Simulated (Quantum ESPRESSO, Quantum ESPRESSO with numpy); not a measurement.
# Carriers in GeF2 (invented, CdI2 type), part 2 of 2

How do electrons and holes move in GeF2 (invented, CdI2 type)? Find the band edges, their curvature and the transport coefficients against doping.

Quantum ESPRESSO 7.5; DFT LDA, scalar-relativistic, plane waves, PseudoDojo norm-conserving pseudopotentials.

So far. Step 6 (Bands along a path): The path shows an indirect gap of 1.84 eV (valence top at H, conduction bottom at A). The least direct gap is 3.15 eV. Step 7 (Curvature at the band edges): The refined gap is 1.837 eV, within a few meV of the value on the ground-state mesh.

### 8. Transport from the interpolated bands

The bands are interpolated by star functions and summed on a fine mesh. With rigid bands and one relaxation time τ, the Seebeck coefficient is free of τ and the conductivities scale with it.

This step: DFT LDA, scalar-relativistic, plane waves, PseudoDojo norm-conserving pseudopotentials (Quantum ESPRESSO with numpy post-processing).

Numbers from this step:

```
hole density-of-states mass at 300 K     : 3.24 m_e, all valleys
electron density-of-states mass at 300 K : 0.643 m_e, all valleys; rough where light
gap used                                 : 1.837 eV
```

Rigid bands, constant relaxation time; rows that the mesh does not resolve are left out; y agrees with x. Transport, by row, the first 40 of 48 rows:

```
T (K)  doping (cm^-3, + holes)  mu - E_VBM (eV)  S x (uV/K)  S z (uV/K)  sigma/tau x (1/(Ω m s))  sigma/tau z (1/(Ω m s))  kappa_e/tau x (W/(m K s))  kappa_e/tau z (W/(m K s))  S² sigma/tau x (W/(m K² s))  S² sigma/tau z (W/(m K² s))  R_H, B along z (cm³/C)  Lorenz number (1e-8 V²/K²)  conductivity mass (m_e)  minority/majority carriers  mean S with tau ~ 1/DOS (uV/K)
  300                 -1.00e21            2.343       -21.2       -20.5                  3.52e19                  3.44e19                    2.56e14                    2.49e14                      1.58e10                      1.45e10                -0.00621                        2.42                    0.806                    6.30e-41                            -9.3
  300                 -3.00e20            2.077       -44.7       -43.5                  1.18e19                  1.19e19                    8.33e13                    8.38e13                      2.35e10                      2.25e10                 -0.0208                        2.35                    0.715                    6.30e-36                           -25.8
  300                 -1.00e20            1.951       -86.8       -85.2                  4.10e18                  4.23e18                    2.70e13                    2.78e13                      3.09e10                      3.07e10                 -0.0624                        2.19                     0.68                    2.40e-33                           -57.8
  300                 -3.00e19            1.879      -160.1      -159.2                  1.25e18                  1.31e18                    7.59e12                    7.80e12                      3.21e10                      3.31e10                  -0.208                        2.01                    0.665                    1.30e-31                          -120.8
  300                 -1.00e19            1.837      -243.3      -242.7                  4.21e17                  4.39e17                    2.44e12                    2.51e12                      2.49e10                      2.59e10                  -0.626                        1.92                     0.66                    2.00e-30                          -198.8
  300                 -3.00e18            1.801      -342.6      -342.1                  1.27e17                  1.32e17                    7.18e11                    7.42e11                      1.49e10                      1.55e10                   -2.09                        1.88                    0.658                    2.70e-29                          -295.8
  300                 -1.00e18            1.771        -436      -435.4                  4.23e16                  4.41e16                    2.38e11                    2.46e11                       8.04e9                       8.36e9                   -6.26                        1.87                    0.657                    2.60e-28                          -388.4
  300                 -1.00e17            1.711      -633.8      -633.2                  4.23e15                  4.41e15                    2.37e10                    2.45e10                       1.70e9                       1.77e9                   -62.6                        1.86                    0.656                    2.60e-26                          -585.8
  300                  1.00e17           0.1884         846       823.3                  2.22e15                  4.01e14                    1.28e10                     1.66e9                       1.59e9                       2.72e8                    62.5                        1.88                     1.74                    2.60e-26                             782
  300                  1.00e18           0.1288       647.7       624.9                  2.22e16                  4.01e15                    1.28e11                    1.66e10                       9.32e9                       1.57e9                    6.25                        1.88                     1.74                    2.60e-28                           583.7
  300                  3.00e18           0.1003       553.2       530.4                  6.66e16                  1.20e16                    3.86e11                    4.98e10                      2.04e10                       3.38e9                    2.08                        1.88                     1.75                    2.90e-29                           489.2
  300                  1.00e19           0.0688       449.9         427                  2.22e17                  4.00e16                    1.29e12                    1.66e11                      4.49e10                       7.28e9                   0.625                        1.89                     1.75                    2.60e-30                             386
  300                  3.00e19           0.0392       356.6       333.3                  6.64e17                  1.19e17                    3.87e12                    4.96e11                      8.44e10                      1.32e10                   0.208                         1.9                     1.75                    2.70e-31                             293
  300                  1.00e20           0.0042       257.6       232.7                  2.19e18                  3.84e17                    1.30e13                    1.63e12                      1.45e11                      2.08e10                  0.0625                        1.94                     1.78                    2.10e-32                           194.8
  300                  3.00e20          -0.0344       175.5       146.2                  6.36e18                  1.06e18                    3.95e13                    4.61e12                      1.96e11                      2.26e10                  0.0208                        2.02                     1.84                    1.60e-33                           113.4
  300                  1.00e21          -0.0944       105.9        60.6                  1.93e19                  2.62e18                    1.29e14                    1.17e13                      2.17e11                       9.60e9                 0.00621                        2.19                     2.05                    4.70e-35                            42.5
  600                 -1.00e21            2.338       -42.2       -40.6                  3.50e19                  3.41e19                    4.96e14                    4.81e14                      6.23e10                      5.63e10                -0.00621                        2.36                    0.812                    1.20e-20                           -19.3
  600                 -3.00e20            2.067       -85.8       -83.8                  1.16e19                  1.17e19                    1.53e14                    1.53e14                      8.58e10                      8.22e10                 -0.0208                        2.19                    0.724                    7.40e-18                           -53.4
  600                 -1.00e20            1.932      -150.9      -148.7                  4.03e18                  4.12e18                    4.88e13                    4.93e13                      9.17e10                      9.11e10                 -0.0624                        2.01                    0.694                    3.00e-16                          -109.8
  600                 -3.00e19            1.839      -241.2      -239.1                  1.23e18                  1.26e18                    1.41e13                    1.43e13                      7.14e10                      7.23e10                  -0.208                         1.9                    0.682                    6.10e-15                          -194.6
  600                 -1.00e19            1.773      -331.6      -329.6                  4.11e17                  4.24e17                    4.62e12                    4.68e12                      4.52e10                      4.61e10                  -0.625                        1.86                    0.679                    6.60e-14                          -282.8
  600                 -3.00e18            1.708      -433.8      -431.8                  1.24e17                  1.28e17                    1.38e12                    1.40e12                      2.32e10                      2.38e10                   -2.08                        1.85                    0.677                    7.80e-13                          -384.1
  600                 -1.00e18             1.65        -528      -526.1                  4.12e16                  4.25e16                    4.59e11                    4.65e11                      1.15e10                      1.18e10                   -6.25                        1.84                    0.677                    7.10e-12                          -478.1
  600                 -1.00e17             1.53      -726.2      -724.3                  4.12e15                  4.25e15                    4.58e10                    4.65e10                       2.17e9                       2.23e9                   -62.5                        1.84                    0.677                    7.20e-10                          -676.2
  600                  1.00e17           0.4417       957.7       905.3                  1.86e15                  2.45e14                    2.12e10                     2.00e9                       1.71e9                       2.01e8                      63                        1.86                     2.13                    7.20e-10                           876.3
  600                  1.00e18           0.3227       759.3       706.9                  1.86e16                  2.45e15                    2.11e11                    2.00e10                      1.07e10                       1.23e9                     6.3                        1.86                     2.13                    7.20e-12                           677.9
  600                  3.00e18           0.2658       664.7       612.3                  5.58e16                  7.35e15                    6.34e11                    6.00e10                      2.46e10                       2.76e9                     2.1                        1.86                     2.13                    8.00e-13                           583.3
  600                  1.00e19           0.2034       561.2       508.6                  1.86e17                  2.44e16                    2.11e12                    2.00e11                      5.85e10                       6.32e9                   0.629                        1.86                     2.14                    7.20e-14                           479.7
  600                  3.00e19            0.146         467       414.3                  5.56e17                  7.28e16                    6.33e12                    6.00e11                      1.21e11                      1.25e10                    0.21                        1.87                     2.14                    7.90e-15                           385.6
  600                  1.00e20           0.0818       365.1       311.7                  1.84e18                  2.37e17                    2.10e13                    2.00e12                      2.45e11                      2.30e10                  0.0629                        1.87                     2.16                    6.80e-16                           283.8
  600                  3.00e20           0.0196       275.4       220.5                  5.41e18                  6.63e17                    6.23e13                    5.98e12                      4.10e11                      3.22e10                  0.0209                         1.9                     2.21                    6.80e-17                           194.3
  600                  1.00e21          -0.0593       186.4         129                  1.69e19                  1.76e18                    1.98e14                    2.01e13                      5.88e11                      2.93e10                 0.00617                        1.95                     2.37                    4.50e-18                           107.4
  900                 -1.00e21            2.329       -62.7       -60.4                  3.46e19                  3.37e19                    7.10e14                    6.85e14                      1.36e11                      1.23e11                -0.00622                        2.27                    0.821                    1.00e-13                           -30.2
  900                 -3.00e20             2.05      -120.9      -118.3                  1.14e19                  1.14e19                    2.14e14                    2.11e14                      1.67e11                      1.60e11                 -0.0208                        2.07                    0.739                    1.20e-11                           -79.9
  900                 -1.00e20              1.9      -196.6      -193.8                  3.94e18                  4.00e18                    6.88e13                    6.86e13                      1.52e11                      1.50e11                 -0.0625                        1.93                    0.712                    2.60e-10                          -149.6
  900                 -3.00e19            1.781      -292.5      -289.8                  1.20e18                  1.22e18                    2.02e13                    2.02e13                      1.02e11                      1.02e11                  -0.208                        1.86                    0.702                     4.00e-9                          -242.3
  900                 -1.00e19            1.689      -384.8      -382.1                  4.01e17                  4.09e17                    6.68e12                    6.68e12                      5.93e10                      5.97e10                  -0.625                        1.84                    0.699                     3.90e-8                          -333.4
  900                 -3.00e18            1.593      -487.7        -485                  1.20e17                  1.23e17                    2.00e12                    2.00e12                      2.86e10                      2.89e10                   -2.08                        1.83                    0.697                     4.50e-7                          -435.9
  900                 -1.00e18            1.507      -582.1      -579.4                  4.01e16                  4.10e16                    6.66e11                    6.66e11                      1.36e10                      1.38e10                   -6.25                        1.83                    0.697                     4.10e-6                          -530.2
  900                 -1.00e17            1.328        -780      -777.7                  4.02e15                  4.10e15                    7.02e10                    6.69e10                       2.44e9                       2.48e9                   -62.5                         1.9                    0.697                     4.10e-4                          -728.4
```

Mean of the diagonal. The Seebeck coefficient by p-type doping:

```
p-type doping (cm^-3)  300 K (μV/K)  600 K (μV/K)  900 K (μV/K)
               1.0e17           838           940           999
               1.0e18           640           742           810
               3.0e18           546           647           716
               1.0e19           442           544           612
               3.0e19           349           450           518
               1.0e20           249           347           415
               3.0e20           166           257           323
               1.0e21          90.8           167           229
```

Table of density of states by energy, zero at the valence-band maximum; read off at these points:

```
energy (eV)  density of states (states/eV/cell)
      -1.50                                0.33
      -1.40                               0.467
      -1.30                                 0.7
      -1.20                               0.767
      -1.10                               0.774
      -1.00                               0.937
      -0.90                               0.969
      -0.80                                1.14
      -0.70                                1.27
      -0.60                                1.62
      -0.50                                2.06
      -0.40                                2.44
      -0.36                                3.01
      -0.30                                2.26
      -0.20                                1.91
      -0.10                                0.65
       0.00                               0.045
       0.10                                   0
       0.20                                   0
       0.30                                   0
       0.40                                   0
       0.50                                   0
       0.60                                   0
       0.70                                   0
       0.80                                   0
       0.90                                   0
       1.00                                   0
       1.10                                   0
       1.20                                   0
       1.30                                   0
       1.40                                   0
       1.50                                   0
       1.60                                   0
       1.70                                   0
       1.80                                   0
       1.90                              0.0380
       2.00                               0.052
       2.10                               0.079
       2.20                               0.118
       2.30                               0.123
       2.40                               0.134
       2.50                               0.167
       2.60                               0.202
       2.70                               0.212
       2.80                               0.261
       2.90                               0.262
       3.00                                0.33
       3.10                                 0.4
       3.20                               0.497
       3.30                               0.583
```

Settings: bands on 18×18×12 points, 2229 star functions (5 a point), sums on 96×96×63; no shift of the gap.

The thermal density-of-states mass of electrons, 0.64 mₑ, agrees with 0.64 mₑ from the curvature and the valley count.

### 9. Summary of results

```
gap                                                      : 1.837 eV, indirect
valence-band maximum                                     : H
conduction-band minimum                                  : A
electron masses (mₑ)                                     : 0.612, 0.646, 0.646
hole masses (mₑ)                                         : 1.11, 1.11, 5.13
hole valleys                                             : 2
Seebeck coefficient at 300 K, n-type 1e19 cm⁻³ (x, y, z) : -243, -243, -243 µV/K
Seebeck coefficient at 300 K, p-type 1e19 cm⁻³ (x, y, z) : 450, 450, 427 µV/K
```

What this shows: GeF2 (invented, CdI2 type) has an indirect gap of 1.84 eV at this level, from H to A, with conductivity masses of 0.63 mₑ (from the curvature) for electrons and 1.5 mₑ for holes. The conduction valley is nearly isotropic. At 1e20 cm⁻³ and 300 K the power factor over τ is larger for holes, by a factor of 3.4; equal relaxation times are assumed, which favours heavy bands. Between 1e17 and 1e18 cm⁻³ the Seebeck coefficient of holes falls by 198 µV/K, the (k/e) ln 10 = 198 µV/K a decade of a non-degenerate gas. Semilocal functionals usually give gaps that are too small, and light masses that are too light along with them. Spin–orbit coupling is left out, which can shift and split bands of the heavier elements. The structure was built on a prototype and is not known to exist; its stability against other structures was not tested. A zone-centre mode is imaginary: this structure is unstable and would distort.

Measured cost of this study's runs, whether or not they are used above (Quantum ESPRESSO's pw.x, LDA, GeF2, 3 atoms, cutoff 84 Ry), all on 4 MPI ranks of Arm Neoverse V1, shared host:

| run | k-mesh | dense mesh | runs | wall time |
| --- | --- | --- | --- | --- |
| SCF | 9×9×4 | – | 1 | 9.2 s |
| cell relaxation | 9×9×6 | – | 1 | 4.1 min |
| SCF | 9×9×6 | – | 1 | 18 s |
| states at fixed density | 18×18×12 | 18×18×12 | 1 | 62 s |
| bands at fixed density | – | – | 2 | 12 to 18 s each |

Each time is that of one step. Some steps read the files of earlier runs, which need not all be listed here.

[Launcher and loader lines and one remark on files are left out of these logs.]

[Logs are printed without paths, hosts, clocks, repeated set-up lines and the standing remarks that a program may print on its own settings, such as how far it seeks lower states.]

[Hosts, paths, dates, database ids (printed as entryN), source tags and the programs' standing remarks are cut or masked in the printed files.]
